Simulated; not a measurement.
# Te on Ti(0001), hcp start, 2x2 cell: photoemission fingerprints, part 3 of 4

Wanted: core-level shifts and unfolded surface bands for Te on Ti(0001), hcp start, 2x2 cell.

DFT, PBE, plane-wave PAW, default files, scalar-relativistic.

So far, work function, upper face (eV): step 2 (the clean face) 4.41; step 3 (relaxation) 4.53.

### 4. Bands by layer

This is the main run. States are solved along the surface zone's path and weighed by where they lie along the normal, since photoemission sees the top layers. The cell holds 4 small cells, so the bands are unfolded.

The input, input.yaml:

```yaml
crystal:
  lattice:
    - [5.88, 0.0, 0.0]
    - [2.94, 5.0922293743, 0.0]
    - [0.0, 0.0, 23.725]
  atoms:
    - { symbol: Te, position: [0.5295781614, 0.234984947, 0.6969558768] }
    - { symbol: Ti, position: [-0.0043850478, 0.0020860595, 0.6108095124] }
    - { symbol: Ti, position: [0.4923231761, -0.016880644, 0.604624476] }
    - { symbol: Ti, position: [0.0257046871, 0.4871938338, 0.6153239248] }
    - { symbol: Ti, position: [0.492062368, 0.5245957873, 0.6046611387] }
    - { symbol: Ti, position: [0.8448681427, 0.3342975888, 0.517729531] }
    - { symbol: Ti, position: [0.3379860795, 0.3310158334, 0.5153691528] }
    - { symbol: Ti, position: [0.844976087, 0.8207860305, 0.5176886823] }
    - { symbol: Ti, position: [0.321265266, 0.8394261891, 0.511313653] }
    - { symbol: Ti, position: [0.0, 0.0, 0.414120126] }
    - { symbol: Ti, position: [0.5, 0.0, 0.414120126] }
    - { symbol: Ti, position: [0.0, 0.5, 0.414120126] }
    - { symbol: Ti, position: [0.5, 0.5, 0.414120126] }
    - { symbol: Ti, position: [0.833333333, 0.333333333, 0.316122234] }
    - { symbol: Ti, position: [0.333333333, 0.333333333, 0.316122234] }
    - { symbol: Ti, position: [0.833333333, 0.833333333, 0.316122234] }
    - { symbol: Ti, position: [0.333333333, 0.833333333, 0.316122234] }
kpoints:
  mp_grid: { grid: [6, 6, 1] }
scf:
  occupations: { method: fermi_dirac, width: 0.05 }
  n_extra_bands: 20
hamiltonian:
  xc: pbe
  pseudopotentials: { kind: paw }
output:
  forces: true
  write_potential: true
  volumetric_format: []
  efg: { contact_densities: true }
  dos:
    projected:
      site_lists:
        adsorbate: [0]
        layer_1: [1, 2, 3, 4]
        layer_2: [5, 6, 7, 8]
        layer_3: [9, 10, 11, 12]
        other_layers: [13, 14, 15, 16]
    de: 0.05
    e_range: [-30, 12]
    method: { smearing: { sigma: 0.15, scheme: gaussian } }
  eigenstates:
    kpoints:
      - [0.33333333, -0.33333333, 0.0]
      - [0.25, -0.375, 0.0]
      - [0.16666667, -0.41666667, 0.0]
      - [0.08333333, -0.45833333, 0.0]
      - [0.0, 0.5, 0.0]
      - [-0.08333333, 0.45833333, 0.0]
      # [... 29 more points ...]
      - [0.25, 0.5, 0.0]
      - [0.29166667, -0.41666667, 0.0]
    e_range: [-8.0, 4.0]
    unfold:
      supercell_matrix: [[2, 0, 0], [0, 2, 0], [0, 0, 1]]
      layers:
        axis: 3
        edges: [0.147524, 0.438418, 0.438518, 0.561328, 0.561428, 0.865553]
efield:
  axis: 3
  dipole_correction: true
```

Launch:

```console
$ dft run input.yaml --threads 8 --pin off --max-ram 20480MiB --backend cpu --events-out ev --progress --plain --runs-dir out
```

Numbers of over 12 decimals in the logs are rounded to 6 here.

Output:

```text
[...]
Te: output.efg is read without spin–orbit coupling, which moves field gradients at and beside such atoms by some per cent and up to a factor of two; PAW files take it under magnetization.noncollinear and magnetization.spin_orbit
[...]
Crystal: 17 atoms, lattice volume = 710.381 Å³
Basis set: ecut = 420 eV, 13831 PW (Γ), exchange–correlation on 80×80×320 points (8 copies of the dense FFT grid, shifted against one another)
Bands: 124, of which v1, the nominal top of the filled ones, is band 104 counted from 1 (103 counted from 0)
Symmetry: 1 space group operations
[...]
k-points: 20 of 36 (time reversal used)
[...]
SCF iter   1: F=—  HF=-46969.900708 eV  |F-HF|=—  |Δ(HF+E_count)|=         —  Δρ=5.71e-3  dr2=1.01e0  ethr=1.77e-3  p=-0.025 e·Å  D=-6.26e-3 V/Å  ΔV_dip=0.15 eV  dr2_dipole=1.71e-1  V_vac-E_F(+/−)=4.29/4.15 eV  ⟨swp⟩=9.0  Hψ=11183  notcnv=0
[...]
SCF iter   9: F=-46969.875722 eV  HF=-46969.875722 eV  |F-HF|=5.30e-8  |Δ(HF+E_count)|=   2.65e-7  Δρ=2.02e-6  dr2=3.16e-8  ethr=4.81e-11  p=-0.012 e·Å  D=-3.10e-3 V/Å  ΔV_dip=0.07 eV  dr2_dipole=4.92e-10  V_vac-E_F(+/−)=4.53/4.46 eV  ⟨swp⟩=15.0  Hψ=20715  notcnv=0
WARN: efield: at this solve's end the planar-averaged density reaches 1.12e-5 e/Å³ inside the ramp window [0.9144, 0.0987] (bound 1e-5 e/Å³), and -1.86e-6 e/Å³ on another of its planes; the window's nearer edge stands 5.16 Å from this solve's nearest atom along the axis. Its work functions, free energy, forces, stress, dipole, levels and responses can be off, and this figure does not tell by how much. A short vacuum, a low `basis.ecutwfc` or `basis.ecutrho_ratio` and negative occupations (`scf.occupations.method`) can put density there. See the manual's quickstart, § The vacuum guard
SCF 1 converged in 9 iterations: F = -46969.875722 eV  dr2 = 3.16e-8
[...]
efield: sawtooth ramp at fractional position 0.9565 (kept from the solve that this one continues, or follows in the run), width 0.1000; the density the first Hamiltonian is built on has a dipole p = -0.012 e·Å; the dipole correction subtracts the counter field D = -3.10e-3 V/Å, which shifts the + side's vacuum level by +0.07 eV against the − side's; the planar-averaged density in the ramp window peaks in size at 1.1e-5 e/Å³
[...]
SCF converged after 9 iterations
Free energy (F): -46969.875722 eV
[...]
Internal energy: -46969.623055 eV  (E = F + TS)
E sigma→0 (E₀):  -46969.749388 eV
Entropy (-TS):   -0.252667 eV (-14.863 meV/atom)
Fermi energy:    3.235780 eV
Dipole field:    D = -0.003120 V/Å  (p = -0.012249 e·Å, saw-weighted, corrected)
Work function:   Φ+ = 4.5290 eV   Φ− = 4.4549 eV
[...]
Vacuum region:   at the solve's end the planar-averaged density reaches 1.12e-5 e/Å³ inside the ramp window [0.9144, 0.0987] (bound 1e-5 e/Å³), and -1.86e-6 e/Å³ on another of its planes
[...]
--- Forces (eV/Å), atoms counted from 1 ---
  atom   1  Te     0.00209072     0.00069530     0.00087950
  atom   2  Ti     0.00297694    -0.00061069     0.00361308
  atom   3  Ti     0.00140901     0.00546409     0.00012802
  atom   4  Ti    -0.00257511    -0.00017380     0.00047792
  atom   5  Ti    -0.00154060    -0.00552927    -0.00058790
  atom   6  Ti     0.00132059     0.00458660    -0.00150149
  atom   7  Ti     0.00414301    -0.00264643     0.00013818
  atom   8  Ti    -0.00278290    -0.00256849    -0.00148282
  atom   9  Ti    -0.00158278    -0.00135708     0.00030379
  atom  10  Ti    -0.19617142     0.11390232    -0.56703931
  atom  11  Ti     0.08449164    -0.03004308    -0.68255570
  atom  12  Ti     0.01105144    -0.00745981    -0.38219331
  atom  13  Ti     0.06813282    -0.05760032    -0.68093450
  atom  14  Ti    -0.02347200     0.00195118     0.57999969
  atom  15  Ti     0.03074832    -0.01792576     0.58897398
  atom  16  Ti    -0.01348191     0.01954768     0.57948345
  atom  17  Ti     0.03522905    -0.02022460     0.56230116
  max |Σ_I F_I| component: 1.32e-5 eV/Å
--- PAW observables at the nuclei: V_zz in 10²¹ V/m², potentials from the cell's mean, atoms counted from 1 ---
  atom   1  Te V_zz =   +22.249028   η = 0.1177   by run symmetry: allowed
            electrostatic potential = -8640.595664 V   contact ρ = 1468730.018399 e/Å³
  atom   2  Ti V_zz =    +5.079987   η = 0.6139   by run symmetry: allowed
            electrostatic potential = -2520.590173 V   contact ρ = 56790.832316 e/Å³
  atom   3  Ti V_zz =    -4.783595   η = 0.6783   by run symmetry: allowed
            electrostatic potential = -2520.987078 V   contact ρ = 56790.595333 e/Å³
  atom   4  Ti V_zz =    +4.780441   η = 0.3354   by run symmetry: allowed
            electrostatic potential = -2520.438296 V   contact ρ = 56790.266055 e/Å³
  atom   5  Ti V_zz =    -4.787503   η = 0.6784   by run symmetry: allowed
            electrostatic potential = -2520.986817 V   contact ρ = 56790.597402 e/Å³
  atom   6  Ti V_zz =    +2.123462   η = 0.3025   by run symmetry: allowed
            electrostatic potential = -2520.971925 V   contact ρ = 56791.363727 e/Å³
  atom   7  Ti V_zz =    +2.003372   η = 0.3494   by run symmetry: allowed
            electrostatic potential = -2521.050435 V   contact ρ = 56791.669989 e/Å³
  atom   8  Ti V_zz =    +2.117398   η = 0.3076   by run symmetry: allowed
            electrostatic potential = -2520.972605 V   contact ρ = 56791.369625 e/Å³
  atom   9  Ti V_zz =    +1.635039   η = 0.9043   by run symmetry: allowed
            electrostatic potential = -2521.124902 V   contact ρ = 56792.353781 e/Å³
  atom  10  Ti V_zz =    +1.376225   η = 0.1850   by run symmetry: allowed
            electrostatic potential = -2520.933534 V   contact ρ = 56791.355625 e/Å³
  atom  11  Ti V_zz =    +1.574366   η = 0.1262   by run symmetry: allowed
            electrostatic potential = -2520.918864 V   contact ρ = 56791.383646 e/Å³
  atom  12  Ti V_zz =    +0.918221   η = 0.2006   by run symmetry: allowed
            electrostatic potential = -2520.921880 V   contact ρ = 56791.119403 e/Å³
  atom  13  Ti V_zz =    +1.573744   η = 0.1246   by run symmetry: allowed
            electrostatic potential = -2520.918595 V   contact ρ = 56791.381535 e/Å³
  atom  14  Ti V_zz =    +2.236056   η = 0.0245   by run symmetry: allowed
            electrostatic potential = -2520.577934 V   contact ρ = 56791.879950 e/Å³
  atom  15  Ti V_zz =    +2.320460   η = 0.0102   by run symmetry: allowed
            electrostatic potential = -2520.573155 V   contact ρ = 56791.895427 e/Å³
  atom  16  Ti V_zz =    +2.237142   η = 0.0244   by run symmetry: allowed
            electrostatic potential = -2520.577895 V   contact ρ = 56791.879955 e/Å³
  atom  17  Ti V_zz =    +2.484461   η = 0.0142   by run symmetry: allowed
            electrostatic potential = -2520.566867 V   contact ρ = 56791.900295 e/Å³
--- Band table (eV; the first three rows and the last of 20) ---
  k-point 0: bands = [... 100 lower, 3.2926, 3.4618, 3.5042, 3.6437, 3.6716, 3.7297, 3.7818, 3.8925, ... 16 higher]
  k-point 1: bands = [... 100 lower, 3.2682, 3.4008, 3.4158, 3.4940, 3.5413, 3.6013, 3.6631, 3.7697, ... 16 higher]
  k-point 2: bands = [... 100 lower, 3.0671, 3.1730, 3.2144, 3.2287, 3.2837, 3.3660, 3.4116, 3.4735, ... 16 higher]
  k-point 19: bands = [... 100 lower, 2.8140, 2.9193, 2.9334, 2.9717, 3.1300, 3.1843, 3.2703, 3.3042, ... 16 higher]
```

Wall time 2 min (8 threads of Arm Neoverse V2, shared host); peak memory 5.3 GiB; 16 min of CPU time.

In the SCF lines HF is the Harris–Foulkes energy and dr2 the Hartree energy of the density residual, in eV; the loop may stop once dr2 is under the threshold and the program's other checks hold. Hψ counts applications of the Hamiltonian.

This step gave:

```
share of occupied states in no projected shell : 0.0309 of the occupied states in the window
DOS at the Fermi level                         : 29.93 states/eV/cell
```

A(k,E), total over k along the path and E. Zero: Fermi level.

Ten even steps from '0' (0.0 eV⁻¹) to '9' (9.6 eV⁻¹), each cell a mean:
```
112233223479998543334333333211
333333333455555543332222233443
554322234433333343322111123445
333444443211111233321111112333
444444321100000012232222223344
654322210000000001122222233456
334322111000000011122222233433
112221111100000011112233333211
000111101110001111112233321000
000111111011111101111211110000
000001111110001111111100000000
000000110011111001110000000000
000000111000000011100000000000
000000011110001101000000000000
000000001001111010000000000000
000000000100000100000000000000
000000000011111000000000000000
000000000000000000000000000000
000000000000000000000000000000
000000000000000000000000000000
000000000000000000000000000000
000000000000000000000000000000
```
Columns: k along the path (Å⁻¹) from 0 to 3.37; rows upwards: E (eV) from -7.7 to 0.876.

A(k,E), top over k along the path and E. Zero: Fermi level.

Ten even steps from '_' (0.01 eV⁻¹) to '@' (2.36 eV⁻¹), each cell a mean:
```
::::--------------++##@@@@@@%%**==----------------------::::
----------------==++++++++++++++==------::::::::::----------
++++==--------====--------------==----::::..........::--==++
++++======++====--::..........::::----::::..........::--==++
============--::::................::::::::::::::::::--======
====--::::::::::....................::::::------------======
--====--::::::::::..............::::::::--------------------
..::::::::............______..........::::::::::::------::..
......::::::............................::::--------::......
....::----::............................::----==----::......
..........::::..::::..........::::....::--::::..............
__________..::::..................::::::..__________________
____________........____________........____________________
________________......______........________________________
____________________..........______________________________
____________________________________________________________
____________________________________________________________
____________________________________________________________
____________________________________________________________
____________________________________________________________
____________________________________________________________
____________________________________________________________
```
Columns: k along the path (Å⁻¹) from 0 to 3.37; rows upwards: E (eV) from -7.7 to 0.876.

A(k,E), middle over k along the path and E. Zero: Fermi level.

Ten even steps from '0' (0.01 eV⁻¹) to '9' (2.50 eV⁻¹), each cell a mean:
```
011233333469997544445444322110
222333333445555433222222233222
444322223332222333221111123444
333222333221111233322221223333
554444322100000112233333333455
875433311000000001222222223578
455432221000000011222222224554
112321111100000011122233444311
000121101111011111112344431000
000011111011111101112211100000
000001101100000111012000000000
000001100011111000110000000000
000000110000000001100000000000
000000011000000001100000000000
000000001100100011000000000000
000000000210001210000000000000
000000000012222100000000000000
000000000000110000000000000000
000000000000000000000000000000
000000000000000000000000000000
000000000000000000000000000000
000000000000000000000000000000
```
Columns: k along the path (Å⁻¹) from 0 to 3.37; rows upwards: E (eV) from -7.7 to 0.876.

A(k,E), bottom over k along the path and E. Zero: Fermi level.

Values in eV⁻¹, 12 rows by 16 columns, each cell a mean:
```
1.35 1.49 1.48 1.37 1.72 2.92 3.83 3.57 2.36 1.63 1.68 1.50 1.24 1.61 1.87 1.41
2.32 2.08 1.58 1.63 2.02 1.73 1.45 1.54 1.87 1.80 1.32 0.86 0.69 0.93 1.61 2.26
2.10 1.95 2.25 1.75 0.79 0.34 0.27 0.29 0.47 1.08 1.38 1.17 1.06 1.18 1.58 2.08
1.49 1.45 0.85 0.73 0.40 0.16 0.13 0.13 0.21 0.56 0.94 1.15 1.19 1.45 1.76 1.51
0.21 0.43 0.76 0.50 0.57 0.44 0.24 0.30 0.56 0.55 0.69 1.19 1.45 1.14 0.46 0.21
0.08 0.10 0.35 0.53 0.43 0.49 0.54 0.53 0.45 0.46 0.62 0.40 0.24 0.17 0.10 0.08
0.04 0.05 0.09 0.40 0.46 0.35 0.44 0.41 0.36 0.51 0.29 0.08 0.07 0.06 0.05 0.04
0.03 0.03 0.04 0.13 0.41 0.51 0.45 0.49 0.48 0.33 0.06 0.04 0.03 0.03 0.03 0.03
0.02 0.02 0.02 0.04 0.19 0.41 0.36 0.38 0.37 0.08 0.03 0.02 0.02 0.02 0.02 0.02
0.01 0.01 0.02 0.02 0.04 0.15 0.35 0.28 0.08 0.03 0.02 0.02 0.01 0.01 0.01 0.01
0.01 0.01 0.01 0.01 0.02 0.03 0.05 0.04 0.03 0.02 0.01 0.01 0.01 0.01 0.01 0.01
0.01 0.01 0.01 0.01 0.01 0.02 0.02 0.02 0.02 0.01 0.01 0.01 0.01 0.01 0.01 0.01
```
Columns: k along the path (Å⁻¹) from 0 to 3.37; rows upwards: E (eV) from -7.7 to 0.876.

Peaks of A(k,E) at the labelled points: for each region the eleven nearest the zero at most, each over 6 % of that point's highest, less those above the energy where the solved bands run out; weight and spread sum the levels within three half widths or 0.3 eV, so near peaks share levels. Peaks of the spectral function, the first 40 of 55 rows:

```tsv
point	weight on	E (eV)	A (1/eV)	weight near the peak	rms spread of levels (eV)
K	total	-3.26	0.487	0.341	0.359
K	total	-2.48	0.729	0.272	0.087
K	total	-1.24	6.915	6.725	0.28
K	total	-0.74	4.596	6.256	0.322
K	total	0.02	6.015	5.46	0.245
K	top	-3.28	0.377	0.331	0.355
K	top	-2.52	0.471	0.262	0.087
K	top	-1.3	1.319	1.326	0.306
K	top	-0.46	1.252	1.669	0.299
K	top	-0.04	1.585	1.688	0.32
K	top	0.42	0.868	1.215	0.287
K	middle	-1.22	2.577	2.395	0.247
K	middle	-0.06	1.209	1.03	0.28
K	bottom	-1.24	3.059	3.032	0.274
K	bottom	-0.72	2.239	2.672	0.285
K	bottom	0.1	3.526	2.839	0.144
Γ	total	-5.72	1.671	0.982	0
Γ	total	-4.78	1.678	0.953	0
Γ	total	-3.68	1.638	0.891	0
Γ	total	-2.92	1.706	1.251	0.162
Γ	total	0.76	10.67	10.51	0.225
Γ	top	-5.72	0.228	0.122	0
Γ	top	-4.78	0.527	0.307	0
Γ	top	-3.68	0.555	0.311	0
Γ	top	-2.62	0.453	0.415	0.242
Γ	top	-1.54	0.32	0.23	0.256
Γ	top	-0.92	0.338	0.234	0.245
Γ	top	0.76	2.561	2.533	0.219
Γ	middle	-5.72	0.745	0.454	0
Γ	middle	-4.78	0.313	0.162	0
Γ	middle	-3.68	0.392	0.21	0
Γ	middle	-2.92	0.475	0.366	0.171
Γ	middle	0.72	2.782	2.827	0.233
Γ	bottom	-5.72	0.697	0.405	0
Γ	bottom	-4.78	0.837	0.483	0
Γ	bottom	-3.68	0.691	0.37	0
Γ	bottom	-2.92	0.82	0.517	0.118
Γ	bottom	0.76	5.364	5.139	0.222
M	total	-2.18	3.775	3.842	0.237
M	total	-1.38	2.716	2.863	0.268
```

The DOS has structure finer than the step of the table below, so its rows give means over 0.5 eV, whole bins alone (the curve runs from -12.8 to 0.675 eV). Peaks (eV: height): total -10.82: 7.10, -0.72: 32.2; Ti 3d -0.72: 28.1; Ti 4s -4.53: 3.16, -3.73: 4.68, -2.73: 4.70, -2.23: 4.20; Te 5p -2.73: 3.02, -1.62: 1.32; Ti 4p* -0.62: 1.83, 0.17: 2.35.

* holds the states left over by the projection beside any projected weight of its own. The DOS by E, zero at the Fermi level; means over each step; values in states/eV/cell:

```tsv
E (eV)	total	Ti 3d	Ti 4s	Te 5p	Ti 4p*	Te 5s
-12.0	0	0	0	0	0	0
-11.5	0.00153	5.9e-5	1.5e-4	5.0e-6	7.4e-6	0.00131
-11.0	3.09	0.122	0.288	0.0101	0.0152	2.65
-10.5	0.912	0.0363	0.0840	0.00298	0.00452	0.784
-10.0	0	0	0	0	0	0
-9.5	0	0	0	0	0	0
-9.0	0	0	0	0	0	0
-8.5	0	0	0	0	0	0
-8.0	0	0	0	0	0	0
-7.5	0	0	0	0	0	0
-7.0	0	0	0	0	0	0
-6.5	0	0	0	0	0	0
-6.0	0.0779	2.3e-4	0.0755	5.1e-4	8.4e-4	8.6e-4
-5.5	0.918	0.00485	0.883	0.00718	0.0128	0.00941
-5.0	1.32	0.0221	1.23	0.0201	0.0262	0.0147
-4.5	2.86	0.122	2.52	0.107	0.0718	0.0426
-4.0	2.99	0.249	2.36	0.255	0.0831	0.0365
-3.5	5.59	0.897	3.44	1.02	0.148	0.0771
-3.0	9.87	2.76	4.15	2.68	0.228	0.0600
-2.5	12.6	6.39	4.04	1.88	0.279	0.0117
-2.0	17.9	12.7	3.56	1.08	0.512	0.00178
-1.5	20.8	17.3	1.87	1.02	0.681	0.00205
-1.0	23.8	21.2	1.16	0.365	1.08	0.00412
-0.5	24.9	21.4	1.71	0.367	1.43	0.00985
0.0	28.4	24.5	1.76	0.195	1.92	0.0107
```

This run's widths, added to any smearing of the DOS itself: Gaussian 0.6 eV, Lorentzian 0.2 eV. Table of intensity by binding energy, zero at the Fermi level; values in % of the maximum within 13 eV:

```tsv
binding energy (eV)	21.2 eV	60 eV	900 eV	1486.7 eV	5414.7 eV
-1.0	2.53	2.51	2.72	2.33	1.06
-0.5	9.06	9.05	9.26	7.47	2.80
0.0	47.9	48.1	48.1	37.8	12.9
0.5	92.1	92.5	92.2	73.0	25.5
1.0	96.1	95.7	97.0	78.1	29.1
1.5	84.4	82.7	93.5	84.3	43.5
2.0	65.2	60.6	84.6	86.9	57.5
2.5	43.9	37.4	76.1	93.5	77.7
3.0	29.4	22.3	69.0	95.4	88.6
3.5	14.0	10.2	41.9	60.3	58.5
4.0	5.50	4.17	21.7	31.8	31.7
4.5	2.62	2.15	14.1	20.9	21.5
5.0	1.36	1.18	8.27	12.4	12.8
5.5	0.800	0.717	4.95	7.39	7.66
6.0	0.499	0.453	1.95	2.77	2.78
6.5	0.359	0.329	0.847	1.11	1.04
7.0	0.287	0.266	0.622	0.795	0.750
7.5	0.237	0.223	0.531	0.682	0.669
8.0	0.201	0.193	0.498	0.655	0.683
8.5	0.174	0.172	0.523	0.714	0.803
9.0	0.155	0.163	0.644	0.923	1.12
9.5	0.146	0.176	1.04	1.56	2.04
10.0	0.183	0.328	3.41	5.36	7.36
10.5	0.656	1.86	25.8	41.0	57.2
11.0	0.943	2.81	39.6	63.1	87.9
11.5	-	0.582	7.47	11.9	16.5
12.0	-	0.153	1.33	2.08	2.82
12.5	-	0.0978	0.617	0.936	1.24
```

Maxima picked by a test of local sharpness, so broad peaks and shoulders can be missing; peaks within 0.45 eV of a curve's cut are left out. Valence peaks, by row:

```tsv
photon energy (eV)	binding energy (eV)	height (% of the maximum within 13 eV)	main shell	its share (%)
21.2	0.75	100	Ti 3d	97.51
60	0.75	100	Ti 3d	99.31
900	10.85	45	Te 5s	95.68
900	1.55	93.58	Ti 3d	71.95
900	0.8	100	Ti 3d	84.81
1487	10.85	71.72	Te 5s	96.63
1487	2.8	100	Te 5p	58.96
1487	1.8	88.01	Ti 3d	44.53
1487	0.8	79.32	Ti 3d	70.63
5415	10.85	100	Te 5s	97.98
5415	2.85	90.62	Te 5p	65.25
```

The planar mean, electrostatic potential oscillates, so the rows of the table below give means over windows of 1 Å about each position, cut where the curve ends. Its maxima inside the range that stand out by 2 % of the span (Å: eV): 8.6: -0.367, 11.0: -0.116, 13.3: -1.21, 16.6: 2.59. Its minima: 7.4: -12.8, 9.8: -12.7, 12.2: -12.5, 14.5: -12.5, 17.1: 1.58.

From the Fermi level. The planar mean, electrostatic potential by z; means over each step:

```tsv
z (Å)	planar mean, electrostatic potential (eV)
0	4.49
1	4.47
2	4.46
3	4.45
4	4.43
5	4.19
6	2.18
7	-8.12
8	-7.73
9	-3.97
10	-10.7
11	-1.81
12	-10.2
13	-4.95
14	-8.32
15	-7.51
16	0.482
17	2.10
18	3.97
19	4.50
20	4.53
21	4.53
22	4.53
23	4.52
```

Shapes are the site's partial DOS without matrix elements, which overweights lines from ligand s bands. Table of intensity, Ti L-alpha by emission energy less the core level's binding energy, zero at the Fermi level; read off at these points:

emission energy less the core level's binding energy (eV), intensity, Ti L-alpha (% of the unpolarised maximum) and a bar:
```
   -12.50        0.1 
   -12.00        0.1 
   -11.50        0.2 
   -11.00        0.4 
   -10.50        0.4 
   -10.00        0.2 
    -9.50        0.1 
    -9.00        0.2 
    -8.50        0.2 
    -8.00        0.2 
    -7.50        0.2 
    -7.00        0.3 
    -6.50        0.3 
    -6.00        0.4 
    -5.50        0.6 
    -5.00        0.9 
    -4.50        1.7 
    -4.00        3.4 #
    -3.50        7.9 ##
    -3.00       18.0 #####
    -2.50       36.3 ###########
    -2.00       61.5 ##################
    -1.50       82.7 #########################
    -1.00       97.7 #############################
    -0.82       99.9 ##############################
    -0.50       92.2 ############################
     0.00       51.9 ################
     0.50       13.9 ####
     1.00        3.4 #
```

(Continued in part 4 of 4.)

[Logs are printed without paths, hosts, clocks, repeated set-up lines and the standing remarks that a program may print on its own settings, such as how far it seeks lower states.]

[Hosts, paths, dates, database ids (printed as entryN), source tags and the programs' standing remarks are cut or masked in the printed files.]

[Maps of the electrostatic potential energy from the program leave out the sawtooth potential of an applied field or a dipole correction, so their vacuum need not be flat; work functions include it.]
